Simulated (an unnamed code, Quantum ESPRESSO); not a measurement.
# STM maps of 1T-HgClI, 1 layer, part 2 of 2

Wanted: constant-height and constant-current maps of 1T-HgClI, 1 layer.

Quantum ESPRESSO 7.5; plane-wave DFT, PBE, GBRV ultrasoft pseudopotentials; geometry and cross-check by the unnamed code with PAW datasets.

So far. Step 2 (Geometry from the unnamed code): The relaxation lowers the energy by 955 meV an atom. Step 4 (Electrostatic potential): The vacuum slopes by 101 meV/Å, alike on both sides: the field of the images of an uncorrected polar slab, so these levels are no clean work functions.

**7. States from 0 to 1 eV**

Contents of ildos1.in:

```
&inputpp
  prefix = 'nscf'
  outdir = './out'
  filplot = 'ildos1.dat'
  plot_num = 10
  emin = 0.1533
  emax = 1.1533
/
```

The run is started by

```bash
> OMP_NUM_THREADS=1 mpirun -n 4 pp.x -in ildos1.in > ildos1.out
```

Hardware: 4 MPI ranks of Arm Neoverse V1, shared host.

Read from the output:

| Quantity | Value |
| --- | --- |
| corrugation, 0 to 1 eV, current set at 2.5 Å | 0.6054 Å |
| corrugation, 0 to 1 eV, current set at 3.5 Å | 0.2982 Å |
| decay constant κ of the states from 0 to 1 eV (the density falls as exp(−2κz)) | 1.196 Å⁻¹ |

Window 0 to 1 eV. The planar mean of the window's density by height over the top atom:

```csv
height over the top atom (Å),planar mean of the window's density (e/Å³)
1.50,0.00290
1.70,0.00174
1.90,0.00104
2.10,6.3e-4
2.30,3.8e-4
2.50,2.3e-4
2.70,1.4e-4
2.90,8.8e-5
3.10,5.4e-5
3.30,3.4e-5
3.50,2.1e-5
3.70,1.3e-5
3.90,8.2e-6
4.10,5.2e-6
4.30,3.3e-6
4.50,2.1e-6
4.70,1.3e-6
4.90,8.7e-7
```

Density over a1 and a2. Window 0 to 1 eV about the Fermi level; constant height, 2.5 Å over the top atom.

Values in units of 1e-4 e/Å³, 12 rows by 16 columns, each cell a mean:
```
1.3 1.4 1.7 2.1 2.4 2.8 3.1 3.2 3.2 3.0 2.6 2.3 1.9 1.6 1.4 1.3
1.5 1.8 2.2 2.7 3.2 3.6 3.9 3.9 3.7 3.3 2.8 2.3 1.9 1.6 1.4 1.4
1.9 2.3 2.9 3.5 4.0 4.4 4.5 4.4 4.0 3.4 2.8 2.3 1.8 1.6 1.5 1.6
2.3 2.9 3.5 4.1 4.6 4.8 4.7 4.4 3.9 3.2 2.6 2.1 1.7 1.6 1.6 1.8
2.6 3.3 3.9 4.4 4.7 4.7 4.5 4.0 3.4 2.8 2.2 1.8 1.6 1.6 1.8 2.1
2.8 3.4 3.8 4.2 4.3 4.2 3.8 3.4 2.8 2.3 1.9 1.6 1.5 1.6 1.9 2.3
2.7 3.1 3.4 3.6 3.6 3.3 3.0 2.6 2.1 1.8 1.5 1.4 1.5 1.6 1.9 2.3
2.4 2.7 2.8 2.9 2.8 2.5 2.3 2.0 1.7 1.5 1.4 1.4 1.5 1.6 1.9 2.1
2.0 2.1 2.2 2.1 2.0 1.9 1.7 1.6 1.5 1.4 1.4 1.4 1.5 1.6 1.7 1.9
1.7 1.7 1.7 1.6 1.6 1.6 1.6 1.6 1.6 1.6 1.6 1.5 1.6 1.6 1.6 1.6
1.4 1.4 1.4 1.4 1.5 1.7 1.8 1.9 1.9 1.9 1.9 1.8 1.7 1.5 1.5 1.4
1.2 1.3 1.4 1.6 1.8 2.1 2.3 2.4 2.5 2.4 2.3 2.0 1.8 1.6 1.4 1.3
```
Columns: a1 from 0 to 0.967; rows upwards: a2 from 0 to 0.967.

Tip height over the top atom over a1 and a2. Window 0 to 1 eV about the Fermi level; constant current, set by the mean density at 2.5 Å.

Ten even steps from '_' (2.15 Å) to '@' (2.75 Å), each cell a mean:
```
____....::--==++++******############******++====--::..______
__..::----==++****######%%%%%%%%######****++++==--::....____
..::--====++**####%%%%%%%%%%%%%%%%%%####**++++==--::....__..
::--==++****####%%%%@@@@@@@@@@%%%%%%####**++++==--::......::
--==++****##%%%%@@@@@@@@@@@@@@@@%%%%####**++==----::....::::
==++****##%%%%@@@@@@@@@@@@@@@@@@%%%%##****++==--::::::::::--
++****##%%%%@@@@@@@@@@@@@@@@@@@@%%%%##**++====--::::::::--==
++**##%%%%@@@@@@@@@@@@@@@@@@@@%%%%##****++==--::::::::--==++
**####%%%%@@@@@@@@@@@@@@@@@@%%%%####**++==----::::::----==++
**####%%%%@@@@@@@@@@@@@@@@%%%%####**++==----::::::::--==++++
**####%%%%%%@@@@@@@@@@%%%%%%##****++==----::::..::::--==++**
**####%%%%%%%%%%%%%%%%######**++++==--::::......::::--==++**
****######%%%%%%########****++====--::..........::::--==++++
******############******++++==----::....____....::::--====++
++++************++++++====----::::....______....::::--====++
==++++++++++++++======----::::::................::::----====
--============--------::::::::................::::::::------
::::------::::::::::::::::::::::::::::::::::::::::::::::::::
........::::::::::::::::::------------------::::::::::::::::
______........::::::------================------::::::......
________....::::----====++++++++++++++++======----::....____
________..::----====++++**************++++++==----::....____
```
Columns: a1 from 0 to 0.967; rows upwards: a2 from 0 to 0.967.

Density over a1 and a2. Window 0 to 1 eV about the Fermi level; constant height, 3.5 Å over the top atom.

Ten even steps from '_' (1.58 × 1e-5 e/Å³) to '@' (3.03 × 1e-5 e/Å³), each cell a mean:
```
______......::::--======++++++++++++====----::::....________
____....::::----====++++****++**++++++====--::::....________
__....::----====++****####**####****++++==----::....________
....::----==++**######%%%%%%%%####****++==--::::..__________
..::----==++**####%%%%@@@@@@%%%%####**++==--::::....____....
::--====++**##%%%%%%@@@@@@%%%%%%##**++====--::::....__....::
----==++**##%%%%@@@@@@@@@@%%%%####**++==--::::::........::::
--==++++####%%@@@@@@@@@@@@%%%%##**++==----::::..........::::
==++++**##%%@@@@@@@@@@@@@@%%##**++==----::::..........::::--
==++++**##%%%%%%%%%%%%%%##**++++++==--::::............::----
==++++**####%%%%%%%%####**++++++==--::::............::::--==
==++++****##########**++++++==----::::::..........::::::--==
====++++**********++++====------::::..............::::::----
--======++++++++======------::::::................::::::----
--------====----------::::::..........................::::::
::::::--------::::::::::::............................::::::
::::::::::::::::::::....................................::::
............................................................
______..__________............::::::::::............________
________________......::::::::::::::::::::::::......________
______________....::::::------------------::::::....________
____________....::::------==========------::::::..__________
```
Columns: a1 from 0 to 0.967; rows upwards: a2 from 0 to 0.967.

Tip height over the top atom over a1 and a2. Window 0 to 1 eV about the Fermi level; constant current, set by the mean density at 3.5 Å.

Values in Å, 12 rows by 16 columns, each cell a mean:
```
3.39 3.40 3.43 3.47 3.51 3.53 3.55 3.57 3.56 3.54 3.52 3.49 3.46 3.42 3.39 3.38
3.41 3.45 3.49 3.53 3.56 3.58 3.60 3.60 3.59 3.56 3.54 3.50 3.46 3.42 3.40 3.39
3.46 3.50 3.54 3.58 3.60 3.62 3.62 3.62 3.60 3.57 3.54 3.49 3.45 3.42 3.42 3.43
3.50 3.53 3.57 3.60 3.63 3.63 3.63 3.62 3.59 3.56 3.52 3.48 3.45 3.44 3.44 3.46
3.52 3.56 3.60 3.62 3.63 3.63 3.62 3.60 3.57 3.53 3.49 3.46 3.44 3.44 3.45 3.49
3.54 3.58 3.60 3.61 3.62 3.61 3.60 3.58 3.54 3.50 3.47 3.45 3.44 3.45 3.47 3.50
3.53 3.55 3.57 3.58 3.58 3.56 3.55 3.52 3.49 3.46 3.43 3.42 3.42 3.44 3.47 3.50
3.51 3.53 3.54 3.54 3.53 3.51 3.50 3.47 3.45 3.43 3.43 3.43 3.42 3.44 3.47 3.49
3.47 3.48 3.49 3.48 3.47 3.46 3.45 3.45 3.43 3.42 3.42 3.42 3.43 3.44 3.45 3.46
3.43 3.43 3.43 3.43 3.43 3.44 3.44 3.44 3.44 3.44 3.43 3.44 3.44 3.44 3.44 3.43
3.39 3.39 3.40 3.41 3.43 3.45 3.46 3.47 3.48 3.47 3.47 3.46 3.44 3.43 3.41 3.40
3.37 3.38 3.40 3.42 3.45 3.48 3.50 3.51 3.52 3.51 3.49 3.47 3.45 3.42 3.40 3.38
```
Columns: a1 from 0 to 0.967; rows upwards: a2 from 0 to 0.967.

**8. Image for the window -0.3 to 0 eV**

Contents of ildos2.in:

```
&inputpp
  prefix = 'nscf'
  outdir = './out'
  filplot = 'ildos2.dat'
  plot_num = 10
  emin = -0.1467
  emax = 0.1533
/
```

The run is started by

```bash
> OMP_NUM_THREADS=1 mpirun -n 4 pp.x -in ildos2.in > ildos2.out
```

This step gave:

```
corrugation, -0.3 to 0 eV, current set at 2.5 Å                                   : 0.5750 Å
corrugation, -0.3 to 0 eV, current set at 3.5 Å                                   : 0.2896 Å
decay constant κ of the states from -0.3 to 0 eV (the density falls as exp(−2κz)) : 1.236 Å⁻¹
```

Window -0.3 to 0 eV. The planar mean of the window's density by height over the top atom:

```csv
height over the top atom (Å),planar mean of the window's density (e/Å³)
1.50,3.9e-4
1.70,2.4e-4
1.90,1.5e-4
2.10,8.8e-5
2.30,5.4e-5
2.50,3.2e-5
2.70,2.0e-5
2.90,1.2e-5
3.10,7.2e-6
3.30,4.4e-6
3.50,2.7e-6
3.70,1.7e-6
3.90,1.0e-6
4.10,6.3e-7
4.30,4.0e-7
4.50,2.5e-7
4.70,1.6e-7
4.90,1.0e-7
```

Tip height over the top atom over a1 and a2. Window -0.3 to 0 eV about the Fermi level; constant current, set by the mean density at 2.5 Å.

Ten even steps from '0' (2.11 Å) to '9' (2.68 Å), each cell a mean:
```
001234456677888887776654321100
112345567788888888776654321100
223456677888999888776654322111
344567788899999988876654332222
455677889999999988876654433333
566778899999999988776654443444
667888999999999988776655444455
677889999999999988776655555556
778899999999999887766655555667
788899999999988877766655556667
788889999999888777666665666677
788888888888877776666666666677
777888888887777766666666666677
777777777777766666666666666667
666666666666666666666666666666
555555555555556666666666655555
444444444555555666666665555554
333333334445556666666655554443
222222333445566666666655544332
111112234455666666666655443221
000112334556677777766654432210
000122345566777777776654432100
```
Columns: a1 from 0 to 0.967; rows upwards: a2 from 0 to 0.967.

**9. States from 0 to 2.2 eV**

Contents of ildos3.in:

```
&inputpp
  prefix = 'nscf'
  outdir = './out'
  filplot = 'ildos3.dat'
  plot_num = 10
  emin = 0.1533
  emax = 2.3533
/
```

The run is started by

```bash
> OMP_NUM_THREADS=1 mpirun -n 4 pp.x -in ildos3.in > ildos3.out
```

Hardware: 4 MPI ranks.

This step gave:

```
corrugation, 0 to 2.2 eV, current set at 2.5 Å                                   : 0.6054 Å
corrugation, 0 to 2.2 eV, current set at 3.5 Å                                   : 0.2982 Å
decay constant κ of the states from 0 to 2.2 eV (the density falls as exp(−2κz)) : 1.196 Å⁻¹
```

Window 0 to 2.2 eV. Planar mean of the window's density against height over the top atom:

(Unchanged from step 7.)

Tip height over the top atom over a1 and a2. Window 0 to 2.2 eV about the Fermi level; constant current, set by the mean density at 2.5 Å.

Values in Å, 12 rows by 16 columns, each cell a mean:
```
2.19 2.26 2.35 2.44 2.51 2.57 2.60 2.62 2.61 2.59 2.54 2.48 2.40 2.31 2.22 2.17
2.29 2.38 2.47 2.55 2.62 2.66 2.68 2.68 2.67 2.63 2.57 2.50 2.41 2.31 2.24 2.22
2.40 2.50 2.58 2.65 2.69 2.72 2.73 2.72 2.69 2.64 2.57 2.49 2.39 2.31 2.27 2.31
2.49 2.57 2.65 2.70 2.73 2.75 2.75 2.72 2.68 2.62 2.54 2.45 2.36 2.30 2.32 2.39
2.55 2.62 2.68 2.72 2.74 2.74 2.73 2.69 2.64 2.57 2.48 2.39 2.32 2.31 2.36 2.45
2.57 2.63 2.68 2.71 2.72 2.71 2.68 2.63 2.57 2.48 2.39 2.31 2.28 2.32 2.40 2.49
2.56 2.61 2.64 2.66 2.65 2.63 2.59 2.53 2.46 2.37 2.29 2.24 2.26 2.32 2.41 2.49
2.52 2.55 2.57 2.58 2.56 2.53 2.48 2.42 2.34 2.27 2.22 2.21 2.25 2.32 2.39 2.46
2.44 2.46 2.46 2.46 2.44 2.40 2.36 2.31 2.26 2.23 2.22 2.23 2.26 2.31 2.36 2.40
2.34 2.34 2.34 2.34 2.32 2.31 2.30 2.30 2.30 2.30 2.30 2.29 2.30 2.30 2.31 2.33
2.22 2.22 2.24 2.26 2.30 2.33 2.37 2.40 2.41 2.41 2.40 2.37 2.34 2.30 2.26 2.24
2.16 2.18 2.24 2.31 2.38 2.44 2.48 2.51 2.52 2.51 2.48 2.44 2.38 2.31 2.23 2.18
```
Columns: a1 from 0 to 0.967; rows upwards: a2 from 0 to 0.967.

**10. The same in the unnamed code**

A second code with its own PAW datasets, on the same atoms.

Level of this step: plane-wave DFT, PBE, unnamed-code PAW (unnamed code).

Contents of input.yaml:

```yaml
crystal:
  lattice:
    - [3.450814, 0.0, 0.0]
    - [-1.725407, 2.9884925877, 0.0]
    - [0.0, 0.0, 18.9056101198]
  atoms:
    - { symbol: I, position: [0.6666666667, 0.3333333333, 0.3920206616] }
    - { symbol: Hg, position: [0.0, 0.0, 0.514536238] }
    - { symbol: Cl, position: [0.3333333333, 0.6666666667, 0.6101405528] }
kpoints:
  mp_grid: { grid: [24, 24, 1] }
hamiltonian:
  xc: pbe
scf:
  occupations: { method: fermi_dirac, width: 0.05 }
  convergence: { dr2_threshold: 1.0e-08 }
output:
  band_densities:
    - { e_range: [-1.0, 0.0] }
    - { e_range: [0.0, 1.0] }
    - { e_range: [-0.3, 0.0] }
    - { e_range: [0.0, 2.2] }
  write_potential: true
  write_density: true
  volumetric_format: npy
```

The run is started by

```bash
> dft run input.yaml --threads 4 --pin off --max-ram 8192MiB --backend cpu --events-out ev --progress --plain --runs-dir out
```

Elapsed: 9.1 s, on 4 threads; peak memory 0.7 GiB.

Numbers from this step:

* free energy: -22405.5867 eV
* energy at zero smearing: -22405.5792 eV
* smearing term TS: 0.01494 eV
* Fermi energy: 1.027 eV
* corrugation, -1 to 0 eV, current set at 2.5 Å: 0.5371 Å
* corrugation, -1 to 0 eV, current set at 3.5 Å: 0.2258 Å
* decay constant κ of the states from -1 to 0 eV (the density falls as exp(−2κz)): 1.220 Å⁻¹
* apparent barrier height (κ/0.512)², -1 to 0 eV: 5.668 eV
* corrugation, 0 to 1 eV, current set at 2.5 Å: 0.6068 Å
* corrugation, 0 to 1 eV, current set at 3.5 Å: 0.2692 Å
* decay constant κ of the states from 0 to 1 eV (the density falls as exp(−2κz)): 1.189 Å⁻¹
* apparent barrier height (κ/0.512)², 0 to 1 eV: 5.388 eV
* corrugation, -0.3 to 0 eV, current set at 2.5 Å: 0.5723 Å
* corrugation, -0.3 to 0 eV, current set at 3.5 Å: 0.2497 Å

Tip height over the top atom over a1 and a2. Window -1 to 0 eV about the Fermi level; constant current, set by the mean density at 2.5 Å.

Ten even steps from '0' (2.15 Å) to '9' (2.68 Å):
```
001234567778877765432100
012345677888887765432100
123456788888888765432111
234567889999988765432222
445678899999988765443223
456788999999988765443334
567889999999988765544445
677899999999987765544455
778899999999887765544556
778899999998877665555566
788899999988877665555667
788899999888776655555667
778888888877766655556667
777888887777666555556667
777777777766665555556666
666666666666555555555666
555555555555555555555555
444444455555555555555555
433334444455555555554444
222223344455566655544433
111122344556666665544322
000122345566666665543221
000123455667777665543210
000124456777777765442100
```
Columns: a1 from 0 to 0.958; rows upwards: a2 from 0 to 0.958.

Tip height over the top atom over a1 and a2. Window -1 to 0 eV about the Fermi level; constant current, set by the mean density at 3.5 Å.

Values in Å, 12 rows by 16 columns, each cell a mean:
```
3.37 3.39 3.43 3.46 3.49 3.52 3.54 3.55 3.54 3.53 3.51 3.48 3.45 3.42 3.38 3.37
3.41 3.43 3.47 3.50 3.53 3.55 3.56 3.56 3.56 3.54 3.51 3.48 3.45 3.42 3.40 3.39
3.45 3.48 3.51 3.54 3.56 3.57 3.58 3.57 3.56 3.54 3.51 3.48 3.45 3.43 3.43 3.43
3.50 3.52 3.55 3.56 3.58 3.59 3.58 3.58 3.56 3.54 3.51 3.49 3.47 3.46 3.46 3.47
3.52 3.54 3.56 3.57 3.58 3.58 3.58 3.57 3.55 3.53 3.51 3.49 3.48 3.48 3.49 3.50
3.54 3.55 3.56 3.57 3.57 3.57 3.56 3.55 3.53 3.52 3.51 3.50 3.50 3.50 3.51 3.52
3.53 3.54 3.54 3.54 3.54 3.54 3.53 3.53 3.52 3.51 3.51 3.50 3.51 3.51 3.51 3.52
3.51 3.51 3.51 3.51 3.51 3.51 3.51 3.51 3.51 3.51 3.51 3.51 3.51 3.51 3.51 3.51
3.47 3.47 3.46 3.47 3.47 3.48 3.49 3.49 3.50 3.50 3.51 3.50 3.50 3.49 3.48 3.48
3.42 3.42 3.42 3.43 3.44 3.46 3.48 3.49 3.50 3.51 3.51 3.50 3.49 3.47 3.45 3.44
3.38 3.38 3.39 3.41 3.44 3.46 3.49 3.50 3.51 3.52 3.51 3.49 3.47 3.45 3.42 3.40
3.36 3.37 3.40 3.42 3.46 3.49 3.51 3.52 3.53 3.52 3.51 3.49 3.46 3.43 3.39 3.37
```
Columns: a1 from 0 to 0.958; rows upwards: a2 from 0 to 0.958.

**11. Ground state, with smearing = fd and conv_thr = 1e-10**

A sensitivity test on the input.

Level of this step: plane-wave DFT, PBE, GBRV ultrasoft pseudopotentials (Quantum ESPRESSO 7.5).

Contents of scf.w0.in:

```
&control
  prefix = 'scf.w0'
  outdir = './out'
  pseudo_dir = './pseudo'
  calculation = 'scf'
  tprnfor = .true.
/
&system
  ibrav = 0
  nat = 3
  ntyp = 3
  ecutwfc = 40
  ecutrho = 200
  occupations = 'smearing'
  smearing = 'fd'
  degauss = 0.01
/
&electrons
  conv_thr = 1e-10
  mixing_beta = 0.4
  electron_maxstep = 120
  mixing_mode = 'local-TF'
/
ATOMIC_SPECIES
  I   126.9045  i_pbe_v1.uspp.F.UPF
  Hg  200.5920  hg_pbe_v1.uspp.F.UPF
  Cl  35.4500  cl_pbe_v1.4.uspp.F.UPF
CELL_PARAMETERS angstrom
  3.45081399997980 0.00000000000000 0.00000000000000
  -1.72540699998990 2.98849258771750 0.00000000000000
  0.00000000000000 0.00000000000000 18.90561011980000
ATOMIC_POSITIONS crystal
  I   0.666666666667 0.333333333333 0.392020661578
  Hg  -0.000000000000 0.000000000000 0.514536238009
  Cl  0.333333333333 0.666666666667 0.610140552813
K_POINTS automatic
  12 12 1 0 0 0
```

The run is started by

```bash
> OMP_NUM_THREADS=1 mpirun -n 4 pw.x -nk 4 -in scf.w0.in > scf.w0.out
```

Beside the run it was changed from:

```csv
quantity,this run,unchanged run,difference
free energy (eV),-2812.318,-2812.271,-0.047
SCF iterations,18,14,
```

The free energy moves by -16 meV an atom.

**12. Outcome**

```yaml
corrugation_minus_1_to_0_ev_current_set_at_2p5_a: 0.54 Å
corrugation_minus_1_to_0_ev_current_set_at_3p5_a: 0.39 Å
corrugation_0_to_1_ev_current_set_at_2p5_a: 0.61 Å
corrugation_0_to_1_ev_current_set_at_3p5_a: 0.30 Å
corrugation_minus_0p3_to_0_ev_current_set_at_2p5_a: 0.58 Å
corrugation_minus_0p3_to_0_ev_current_set_at_3p5_a: 0.29 Å
corrugation_0_to_2p2_ev_current_set_at_2p5_a: 0.61 Å
corrugation_0_to_2p2_ev_current_set_at_3p5_a: 0.30 Å
```

**Reading.** The largest range of heights, 0.61 Å, belongs to the window 0 to 1 eV. For filled states (-1 to 0 eV) the brightest point lies 0.0 Å, in the plane, from a top Cl atom, and the map's contrast (largest over least) is 3.3. For empty states (0 to 1 eV) the brightest point lies 0.0 Å, in the plane, from a top Cl atom, and the map's contrast (largest over least) is 4.0. Corrugations from the two codes differ by at most 0.16 Å; the cause was not traced. The images are Tersoff-Hamann maps for an s-wave tip at heights below those of a real microscope, with no tip-induced band bending. Spin-orbit coupling is left out; depending on the atoms that carry the levels of interest, it can split and shift them by tenths of an eV to an eV or more.

[Logs are printed without paths, hosts, clocks, repeated set-up lines and the standing remarks that a program may print on its own settings, such as how far it seeks lower states.]

[Hosts, paths, dates, database ids (printed as entryN), source tags and the programs' standing remarks are cut or masked in the printed files.]

[Maps of the electrostatic potential energy from the unnamed code leave out the sawtooth potential of an applied field or a dipole correction, so their vacuum need not be flat; planar profiles and work functions include it.]
